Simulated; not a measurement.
**CsH (rocksalt (001) film, 3 layers): band gap by G0W0 on LDA**

Wanted: the fundamental gap of CsH (rocksalt (001) film, 3 layers) with a many-body correction, and what it costs.

Calculated with an electronic-structure code; LDA, then G0W0 on it, plane waves, PAW.

### 1. Set-up

The cell holds 6 atoms: 3 Cs and 3 H. Cell: a = 4.509 Å, b = 4.509 Å, c = 40.000 Å, α = 90.0°, β = 90.0°, γ = 90.0°. It derives from CsH. Vacuum lies along c.

The start is a generated structure, not a measured one. Spin-orbit coupling is left out unless a step names it. The Coulomb interaction is cut off across the vacuum.

### 2. Relaxing the structure

Gaps follow bond lengths, so the structure is brought to rest first.

This step: DFT, LDA, plane waves, PAW; PAW set soft_1.

input.yaml reads:

```yaml
crystal:
  lattice:
    - [4.5085128368, 0.0, 0.0]
    - [0.0, 4.5085128368, 0.0]
    - [0.0, 0.0, 40.0]
  atoms:
    - { symbol: Cs, position: [0.0, 0.0, 0.4203] }
    - { symbol: H, position: [0.5, 0.5, 0.4203] }
    - { symbol: Cs, position: [0.5, 0.5, 0.5] }
    - { symbol: H, position: [0.0, 0.0, 0.5] }
    - { symbol: Cs, position: [0.0, 0.0, 0.5797] }
    - { symbol: H, position: [0.5, 0.5, 0.5797] }
  periodic: [true, true, false]
kpoints:
  mp_grid: { grid: [6, 6, 1] }
hamiltonian:
  xc: lda
  pseudopotentials: { kind: paw, paw: { folder: soft_1 }, xc_functional: pbe }
scf:
  occupations: { method: fermi_dirac, width: 0.02 }
relax:
  f_tol: 0.02
  max_steps: 100
```

On the command line:

```
$ dft run input.yaml --threads 2 --pin off --max-ram 92160MiB --backend cuda --events-out ev --progress --plain --runs-dir out --devices 1 --max-vram 13GiB
```

Numbers of over 12 decimals in the logs are rounded to 6 here.

What it wrote:

```text
GPUs: using 1 of 1 available (devices: 1).
Engine: dft, x86_64-unknown-linux-gnu
Pseudopotentials: kind: paw
Pseudopotential: Cs, paw, valence charge 9, recommended cutoff 420 eV (normal), soft_1/Cs.paw
Pseudopotential: H, paw, valence charge 1, recommended cutoff 420 eV (normal), soft_1/H.paw
Functional definition: SPW92
  exchange = slater_x
  correlation = pw_c
device memory: the entry about to start is reckoned to put 3.1 GiB on a device that reports 50.9 GiB free (of which the cap on the GPU budget leaves the run 13.0 GiB)
GPU FFT provider: cuFFT
GPU libraries: cuBLAS 13.8.2, cuFFT 12.4.0, cuSOLVER 12.3.4
Crystal: 6 atoms, lattice volume = 813.068 Å³
Basis set: ecut = 420 eV, 15957 PW (Γ)
Bands: 21, of which v1, the nominal top of the filled ones, is band 15 counted from 1 (14 counted from 0)
Symmetry: 16 space group operations
Space group: P4/mmm (ITA 123), of the structure as read, at distance tolerance 9.3e-5 Å
k-points: 10 of 36
Non-local potential: Cs, projectors of the file, l = 0: 3, l = 1: 2, l = 2: 2, l = 3: 2
Non-local potential: H, projectors of the file, l = 0: 2, l = 1: 1
PAW form: soft (Blöchl's): semilocal exchange-correlation on the pseudo side does not see the compensation charge
PAW frozen core: Cs, regenerated for the run's functional, and the local potential with it (the file was generated under x = pbe(κ = 0.804, μ = 0.219515), c = pbe(β = 0.066725))
PAW one-centre angular grid: Cs, 194 points (default); XC on 64 Gauss nodes
PAW one-centre angular grid: H, 110 points (default); XC on 64 Gauss nodes
Initial density: superposition of atomic densities (neutral atoms: chi_scale 0, normalization atom)
Initial wavefunctions: pseudopotential atomic-orbital guess
GPU buffer pool allocated for 276480 grid points (all kernels)
GPU transforms: local potential and band sums: pruned to the plane-wave sphere, on 32×32×270
Functional: x = slater, c = lda
SCF iter   1: F=—  HF=-16565.224297 eV  |F-HF|=—  |Δ(HF+E_count)|=         —  Δρ=2.04e-2  dr2=6.81e0  ethr=3.10e-3  ⟨swp⟩=22.5  Hψ=2605  notcnv=0
preconditioner: auto → Resta (q_TF=auto, 1.574 Å⁻¹)  ε∞=1.4  [insulator: Δε(μ)=3.781 eV  Ē_g=10.079 eV  σ=0.020 eV  W_gap=1.00  n_scr=56 (ndim 8)  ℏωp=6.4 eV  f_vac=0.674  D(μ)=0.00/eV (n_scr^D=0)  ε∞_Penn≈1.4  vacuum switching on, ρ_ref=7.4e-3 e/Å³]
SCF iter   2: F=—  HF=-16562.689642 eV  |F-HF|=—  |Δ(HF+E_count)|=    2.53e0  Δρ=4.22e-3  dr2=4.12e-1  ethr=3.10e-3  ⟨swp⟩=4.4  Hψ=548  notcnv=0  defer=10
SCF iter   3: F=—  HF=-16562.597237 eV  |F-HF|=—  |Δ(HF+E_count)|=   9.24e-2  Δρ=2.23e-3  dr2=3.31e-2  ethr=1.37e-3  ⟨swp⟩=3.0  Hψ=388  notcnv=0  defer=10
SCF iter   4: F=—  HF=-16562.601848 eV  |F-HF|=—  |Δ(HF+E_count)|=   4.61e-3  Δρ=4.07e-4  dr2=4.52e-3  ethr=1.10e-4  ⟨swp⟩=4.9  Hψ=505  notcnv=0  defer=10
SCF iter   5: F=—  HF=-16562.601179 eV  |F-HF|=—  |Δ(HF+E_count)|=   6.68e-4  Δρ=9.78e-5  dr2=1.72e-4  ethr=1.51e-5  ⟨swp⟩=3.5  Hψ=402  notcnv=0  defer=10
SCF iter   6: F=-16562.601177 eV  HF=-16562.601177 eV  |F-HF|=3.10e-7  |Δ(HF+E_count)|=   2.31e-6  Δρ=2.37e-5  dr2=6.04e-6  ethr=3.33e-8  ⟨swp⟩=4.5  Hψ=1088  notcnv=0
SCF 1 converged in 6 iterations: F = -16562.601177 eV  dr2 = 6.04e-6
  greatest PAW one-centre occupation: 0.928 electrons in one spin orbital (limit 2), on the Cs atom at site 2 (counted from 0), in its partial waves of l = 0
relax step   1: F+E_penalty+E_count = -16562.60117682 eV  Δ(F+E_penalty+E_count) = +0.000e0 eV  max|allowed force component| = 1.179e-1 eV/Å  Δτ_max = 0.0000 Å  (6 SCF iters, dr2 threshold 1.00e-5 eV, accepted)
[...]
relax step   2: F+E_penalty+E_count = -16562.64058297 eV  Δ(F+E_penalty+E_count) = -3.941e-2 eV  max|allowed force component| = 3.610e-2 eV/Å  Δτ_max = 0.1809 Å  (6 SCF iters, dr2 threshold 8.69e-7 eV, accepted)
[...]
relax step   3: F+E_penalty+E_count = -16562.64103569 eV  Δ(F+E_penalty+E_count) = -4.527e-4 eV  max|allowed force component| = 4.063e-2 eV/Å  Δτ_max = 0.0666 Å  (6 SCF iters, accepted)
[...]
relax step   4: F+E_penalty+E_count = -16562.64212163 eV  Δ(F+E_penalty+E_count) = -1.086e-3 eV  max|allowed force component| = 3.639e-3 eV/Å  Δτ_max = 0.0294 Å  (5 SCF iters, accepted)
SCF converged after 5 iterations
Free energy (F): -16562.642122 eV
Harris-Foulkes:  -16562.642122 eV  (|F-HF|=3.63e-8)
Internal energy: -16562.642122 eV  (E = F + TS)
E sigma→0 (E₀):  -16562.642122 eV
Fermi energy:    -2.247539 eV
--- Per-component energies (eV) ---
  E_band       = -385.102222
  E_kinetic    = 469.050693
  E_local      = -29210.672359  (includes V_loc(G=0)·N_el)
  E_nonlocal   = 76.566761
  E_hartree    = 14378.319859
  E_xc         = -559.385700
  E_vxc        = -446.289298  (∫ρ·V_xc dr)
  E_paw        = -14690.801843  (= ΣΔE_a)
  E_vpaw       = -30.393355  (= ΣTr[D̂ρ^β])
  E_aug_tail   = -0.002412  (compensation charges beyond the density's cutoff)
  E_ewald      = 12973.471201
  E_core_change = 0.811679  (= ΣΔE_core)
  E_smearing   = -0.000000  (= −TS)
  E_closure    = 0.000000  (closes the sum)
  Σ components = -16562.642122   (vs F -16562.642122, Δ=0.00e0)
--- Forces (eV/Å), atoms counted from 1 ---
  atom   1  Cs     0.00000000     0.00000000     0.00250135
  atom   2  H      0.00000000     0.00000000    -0.00363882
  atom   3  Cs    -0.00000000    -0.00000000     0.00000000
  atom   4  H     -0.00000000    -0.00000000     0.00000000
  atom   5  Cs     0.00000000     0.00000000    -0.00250135
  atom   6  H      0.00000000     0.00000000     0.00363882
  max |Σ_I F_I| component: 1.84e-25 eV/Å
--- Relaxed structure (4 steps of the walk, 4 accepted, 0 SCFs on fresh bases) ---
  F+E_penalty+E_count = -16562.64212163 eV   max|allowed force component| = 3.639e-3 eV/Å
  cell:  # Å, volume = 813.0675 Å³
    - [4.5085128368, 0.0, 0.0]
    - [0.0, 4.5085128368, 0.0]
    - [0.0, 0.0, 40.0]
  atoms:
    - { symbol: Cs, position: [0, 0, 0.424563] }
    - { symbol: H, position: [0.5, 0.5, 0.425501] }
    - { symbol: Cs, position: [0.5, 0.5, 0.500000] }
    - { symbol: H, position: [0, 0, 0.500000] }
    - { symbol: Cs, position: [0, 0, 0.575437] }
    - { symbol: H, position: [0.5, 0.5, 0.574499] }
```

Wall time 7.1 s (1 × NVIDIA H100 80GB HBM3 (shared by 6 runs) with 2 threads of AMD EPYC 7R13 (Zen 3), shared host); peak memory 1 GiB; 6.8 s of CPU time.

Relaxation path:

| step | energy less that of the first step (eV) | largest force component (eV/Å) |
| --- | --- | --- |
| 1 | 0.0000 | 0.1179 |
| 2 | -0.0394 | 0.0361 |
| 3 | -0.0399 | 0.0406 |
| 4 | -0.0409 | 0.0036 |

The run keeps the 16 symmetry operations that it works with, so distortions that break them were not tested.

The atoms that moved most (Å):

| atom | dx | dy | dz | length |
| --- | --- | --- | --- | --- |
| H6 | 0.000 | 0.000 | -0.208 | 0.208 |
| H2 | 0.000 | 0.000 | 0.208 | 0.208 |
| Cs5 | 0.000 | 0.000 | -0.171 | 0.171 |
| Cs1 | 0.000 | 0.000 | 0.171 | 0.171 |

Final coordinates:

```cif
data_structure
_symmetry_space_group_name_H-M 'P 1'
_symmetry_Int_Tables_number 1
_cell_length_a 4.5085
_cell_length_b 4.5085
_cell_length_c 40.0000
_cell_angle_alpha 90.000
_cell_angle_beta 90.000
_cell_angle_gamma 90.000
_cell_volume 813.07
loop_
_atom_site_label
_atom_site_type_symbol
_atom_site_fract_x
_atom_site_fract_y
_atom_site_fract_z
_atom_site_occupancy
Cs1 Cs 0.00000 0.00000 0.42456 1
H2 H 0.50000 0.50000 0.42550 1
Cs3 Cs 0.50000 0.50000 0.50000 1
H4 H 0.00000 0.00000 0.50000 1
Cs5 Cs 0.00000 0.00000 0.57544 1
H6 H 0.50000 0.50000 0.57450 1
```

### 3. The LDA band structure

Levels along a band path, at the cheap level, show where the edges lie and whether the meshes to come will hold them.

The cell differs from the one that the last finished run ended in (c 40.000 → 35.300 Å).

input.yaml reads:

```yaml
crystal:
  lattice:
    - [4.5085128368, 0.0, 0.0]
    - [0.0, 4.5085128368, 0.0]
    - [0.0, 0.0, 35.3]
  atoms:
    - { symbol: Cs, position: [0.0, 0.0, 0.4145195011] }
    - { symbol: H, position: [0.5, 0.5, 0.4155817221] }
    - { symbol: Cs, position: [0.5, 0.5, 0.5] }
    - { symbol: H, position: [0.0, 0.0, 0.5] }
    - { symbol: Cs, position: [0.0, 0.0, 0.5854804989] }
    - { symbol: H, position: [0.5, 0.5, 0.5844182779] }
  periodic: [true, true, false]
kpoints:
  mp_grid: { grid: [4, 4, 1] }
  band_path:
    path: [[0, 0, 0], [0.5, 0, 0], [0.5, 0.5, 0], [0, 0.5, 0], [0, 0, 0]]
    npoints: 10
hamiltonian:
  xc: lda
  pseudopotentials: { kind: paw, paw: { folder: soft_1 }, xc_functional: pbe }
scf:
  occupations: { method: fermi_dirac, width: 0.02 }
  n_extra_bands: 6
output:
  eigenvalues: true
  forces: true
  stress: true
  write_density: true
  write_potential: true
  elf: true
  volumetric_format: npy
```

What it wrote:

```text
[...]
GPUs: using 1 of 1 available (devices: 1).
[...]
GPU FFT provider: cuFFT
GPU libraries: cuBLAS 13.8.2, cuFFT 12.4.0, cuSOLVER 12.3.4
Crystal: 6 atoms, lattice volume = 717.532 Å³
Basis set: ecut = 420 eV, 14101 PW (Γ)
Bands: 21, of which v1, the nominal top of the filled ones, is band 15 counted from 1 (14 counted from 0)
Symmetry: 16 space group operations
[...]
k-points: 6 of 16
[...]
GPU buffer pool allocated for 245760 grid points (all kernels)
[...]
SCF iter   1: F=—  HF=-16565.351832 eV  |F-HF|=—  |Δ(HF+E_count)|=         —  Δρ=2.21e-2  dr2=7.01e0  ethr=3.10e-3  ⟨swp⟩=20.7  Hψ=1393  notcnv=0
[...]
SCF iter   8: F=-16562.640007 eV  HF=-16562.640007 eV  |F-HF|=1.74e-8  |Δ(HF+E_count)|=   4.63e-8  Δρ=1.11e-6  dr2=2.93e-8  ethr=3.33e-10  ⟨swp⟩=26.2  Hψ=1444  notcnv=0
SCF 1 converged in 8 iterations: F = -16562.640007 eV  dr2 = 2.93e-8
[...]
NSCF: frozen V_eff on 41 k-points
WARN: The output density's exchange-correlation potential varies sharply where the density is thin. Do not read a vacuum level from v_tot or v_xc, or from such a field of the output density. On a cell that repeats whose density bears no net charge and no dipole along the vacuum's axis use v_es (v_loc + v_h of the components); under efield.dipole_correction with no amplitude use v_es + v_field, which holds any externa [...]
SCF converged after 8 iterations
Free energy (F): -16562.640007 eV
[...]
Internal energy: -16562.640007 eV  (E = F + TS)
E sigma→0 (E₀):  -16562.640007 eV
Fermi energy:    -2.246055 eV
[...]
--- Forces (eV/Å), atoms counted from 1 ---
  atom   1  Cs     0.00000000     0.00000000     0.00180004
  atom   2  H      0.00000000     0.00000000    -0.00295184
  atom   3  Cs     0.00000000    -0.00000000     0.00000000
  atom   4  H     -0.00000000     0.00000000     0.00000000
  atom   5  Cs     0.00000000     0.00000000    -0.00180004
  atom   6  H      0.00000000     0.00000000     0.00295184
  max |Σ_I F_I| component: 7.09e-30 eV/Å
--- 2D stress c σ (N/m, compression-positive) ---
       -1.503576       0.000000       0.000000
        0.000000      -1.503576       0.000000
        0.000000       0.000000       0.000000
  P = ½ c Tr σ = -1.5036 N/m
--- Band table (eV; the first three rows and the last of 6) ---
  k-point 0: bands = [... 11 lower, -11.3334, -5.0407, -4.5486, -4.4117, -0.7434 (-0.7447°), -0.7315 (-0.7328°), -0.4657 (-0.4657°), 0.2638, ... 2 higher]
  k-point 1: bands = [... 11 lower, -11.3431, -4.4796, -4.1264, -3.9215, -0.6809 (-0.6810°), -0.5914 (-0.5916°), -0.1021 (-0.1033°), 0.0091 (0.0073°), ... 2 higher]
  k-point 2: bands = [... 11 lower, -11.3663, -3.7867, -3.6725, -3.3064, -1.1734, -1.1703, -0.4975, 0.0461 (0.0461°), ... 2 higher]
  k-point 5: bands = [... 11 lower, -11.5382, -4.5215, -4.4183, -4.0527, -0.2497, -0.2497, 0.5861, 0.5861, ... 2 higher]
  ° read free of the cell's end (the report's vacuum.weakly_bound_levels)
```

Wall time 8.8 s (1 × NVIDIA H100 80GB HBM3 (shared by 6 runs) with 2 threads); peak memory 1.1 GiB.

Reading the cycles: dr2 is the Hartree energy of the density residual (eV), the measure of convergence; HF is the Harris–Foulkes estimate of the energy, which meets the free energy F at convergence.

This step gave:

* filled bands: 15
* gap: 2.133 eV
* valence top at: X
* conduction bottom at: X
* least direct gap: 2.133 eV
* cell height: 35.3 Å
* thickness between outer atoms: 6.035 Å
* ionisation potential (top face): 3.306 eV
* electron affinity (top face): 1.173 eV

The gap is direct, at (0.500, 0.000, 0.000).

The electronic bands at the labelled points (eV, zero at the top of the highest nominally filled band):

| point | band 12 | band 13 | band 14 | band 15 | band 16 | band 17 | band 18 | band 19 |
| --- | --- | --- | --- | --- | --- | --- | --- | --- |
| Γ | -8.03 | -1.73 | -1.24 | -1.11 | 2.56 | 2.57 | 2.84 | 3.57 |
| halfway | -8.04 | -1.17 | -0.82 | -0.62 | 2.63 | 2.71 | 3.20 | 3.32 |
| X | -8.06 | -0.48 | -0.37 | 0.00 | 2.13 | 2.14 | 2.81 | 3.35 |
| halfway | -8.15 | -0.87 | -0.76 | -0.40 | 2.84 | 2.91 | 3.29 | 3.84 |
| S | -8.23 | -1.22 | -1.11 | -0.75 | 3.06 | 3.06 | 3.89 | 3.89 |
| halfway | -8.15 | -0.87 | -0.76 | -0.40 | 2.84 | 2.91 | 3.29 | 3.84 |
| Y | -8.06 | -0.48 | -0.37 | 0.00 | 2.13 | 2.14 | 2.81 | 3.35 |
| halfway | -8.04 | -1.17 | -0.82 | -0.62 | 2.63 | 2.71 | 3.20 | 3.32 |
| Γ | -8.03 | -1.73 | -1.24 | -1.11 | 2.56 | 2.57 | 2.84 | 3.57 |

The electronic bands as a text plot (rows in eV, shown from -8.0 to 3.8 only):

```
    3.6 |++++++++++++++++++++   ++++  ++++   ++++++++++++++++++++
    3.1 | ++++++++++++  ++++++++++++++++++++++++++  ++++++++++++
    2.6 |+++++++++++  ++   ++++            +++++  ++  +++++++++++
    2.1 |           +++++++                     ++++++
    1.6 |
    1.1 |
    0.6 |
    0.1 |            ******                     *****
   -0.4 |        ***************          ***************
   -0.9 | ***********      *********************     ***********
   -1.3 |********                ********                ********
   -1.8 |****                                                 ***
   -2.3 |
   -2.8 |
   -3.3 |
   -3.8 |
   -4.3 |
   -4.8 |
   -5.3 |
   -5.8 |
   -6.3 |
   -6.8 |
   -7.3 |
   -7.8 |
         Γ             X             S             Y            Γ
```

ELF in the ca plane at fractional y = 0.000, with atoms of Cs and H within 0.2 Å of it. It is the smooth field of the valence electrons, not physical close to the nuclei.

Ten even steps from '0' (0.00 × 1e-1) to '9' (10.00 × 1e-1), each cell a mean:
```
00000000000000001478852687318999951588437886
00000000000000000368888886217999941488888875
00000000000000000136788874004888720268888752
00000000000000000002455531001222200024554310
00000000000000000000011100000000000000110000
00000000000000000000000000000000000000000000
00000000000000000000000000000000000000000000
00000000000000000001223210000011000012332100
00000000000000000024677762002566410146777531
00000000000000000257888885116999930378888863
00000000000000001368876787218999951488668885
00000000000000001478840487318999951587216886
```
Columns run along c (16.0 Å, from fractional 0.19 to 0.64 of the cell), rows up along a (4.5 Å). Atoms in or near the plane, at fractional coordinates: Cs at (0.41, 0.00), H at (0.50, 0.00), Cs at (0.59, 0.00).

Valence density in the ca plane at fractional y = 0.000, with atoms of Cs and H within 0.2 Å of it. It is the smooth field of the valence electrons, not physical close to the nuclei.

Values in units of 1e-1 e/Å³, 7 rows by 16 columns, each cell a mean:
```
0.0 0.0 0.0 0.0 0.0 0.0 0.8 8.3 8.2 2.8 2.1 4.1 1.1 8.0 8.0 3.2
0.0 0.0 0.0 0.0 0.0 0.0 0.3 3.5 5.2 0.8 0.6 0.8 0.4 3.2 5.4 0.9
0.0 0.0 0.0 0.0 0.0 0.0 0.1 0.4 0.6 0.2 0.2 0.2 0.1 0.4 0.6 0.1
0.0 0.0 0.0 0.0 0.0 0.0 0.0 0.1 0.2 0.1 0.1 0.2 0.1 0.1 0.2 0.1
0.0 0.0 0.0 0.0 0.0 0.0 0.1 0.8 1.2 0.3 0.2 0.3 0.2 0.8 1.2 0.3
0.0 0.0 0.0 0.0 0.0 0.0 0.4 5.5 7.7 1.3 0.9 1.3 0.6 5.1 7.9 1.5
0.0 0.0 0.0 0.0 0.0 0.0 1.0 8.0 5.9 3.3 2.7 6.3 1.2 8.0 5.4 3.8
```
Columns run along c (16.0 Å, from fractional 0.19 to 0.64 of the cell), rows up along a (4.5 Å). Atoms in or near the plane, at fractional coordinates: Cs at (0.41, 0.00), H at (0.50, 0.00), Cs at (0.59, 0.00).

[end of part 1 of 2]

[Paths, hosts, dates, memory and timing lines, banners, echoed tables and standing remarks are left out of the program output.]

[Logs are printed without paths, hosts, clocks, repeated set-up lines and the standing remarks that a program may print on its own settings, such as how far it seeks lower states.]

[Runs of the session that timed out or met a known fault of the program may be left out.]

[Cells called generated may have been cut or substituted from an entry of the Crystallography Open Database or the Materials Project.]

[Hosts, paths, dates, database ids (printed as entryN), source tags and the programs' standing remarks are cut or masked in the printed files.]
